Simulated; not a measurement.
Entries from a set of simulations; values are calculated unless marked as measured. Some values are withheld and marked by numbers in brackets.

```xyz
19
Lattice="11.778 0.000 0.000 0.000 12.548 0.000 0.000 0.000 5.888" Properties=species:S:1:pos:R:3 subject="Ni wire along [111], 19 atoms a period: bands along the axis" method="DFT PBE, plane waves, PAW; relaxation of a wire's period; PAW set soft_1 (and 1 further level or step)" program="unnamed code" settings_of_one_run="cutoff 420 eV, 1×1×14 k-mesh, Fermi-Dirac occupations, smearing width 0.05 eV, collinear spin, PAW set soft 1, starting moments on Ni, summing to 15.2 μB" cost="2 runs, 11 min in all on 4 threads of AMD EPYC 9R14 (Zen 4), shared host (the runs of this entry)" notes="The run is spin-polarised, with a total moment of 15.12 μB a cell (absolute 16.59). Values taken over the cell’s volume include its vacuum. No search over magnetic orders was made; another may lie lower." cell_length_pbe="5.888 Å" absolute_moment_pbe="16.6 μB" ballistic_conductance_by_band_crossings_a_lower_bound_pbe="[1]"
Ni    3.463    6.274    0.000
Ni    4.676    8.374    0.001
Ni    5.889    6.274    0.000
Ni    7.102    8.374    0.001
Ni    3.511    7.645    1.929
Ni    4.606    5.534    1.979
Ni    5.889    7.755    1.980
Ni    5.889    3.529    1.928
Ni    7.172    5.534    1.979
Ni    8.267    7.645    1.929
Ni    3.511    4.903    3.958
Ni    4.606    7.014    3.909
Ni    5.889    4.793    3.908
Ni    5.889    9.019    3.960
Ni    7.172    7.014    3.909
Ni    8.267    4.903    3.958
Ni    4.676    4.174   -0.001
Ni    7.102    4.174   -0.001
Ni    8.315    6.274    0.000
```

**Question.** What are the withheld values?

[1] ballistic conductance by band crossings, a lower bound, PBE (Ni wire along [111], 19 atoms a period): 6 G₀. Under PBE the cell's length is 5.89 Å, the absolute moment is 16.59 μB a cell, and the bands cross the Fermi level 12 times between Γ and Z, which gives a perfect wire at least 6 G₀ (opposite crossings within one step of the path cancel in such a count).

[Logs are printed without paths, hosts, clocks, repeated set-up lines and the standing remarks that a program may print on its own settings, such as how far it seeks lower states.]

[Hosts, paths, dates, database ids (printed as entryN), source tags and the programs' standing remarks are cut or masked in the printed files.]
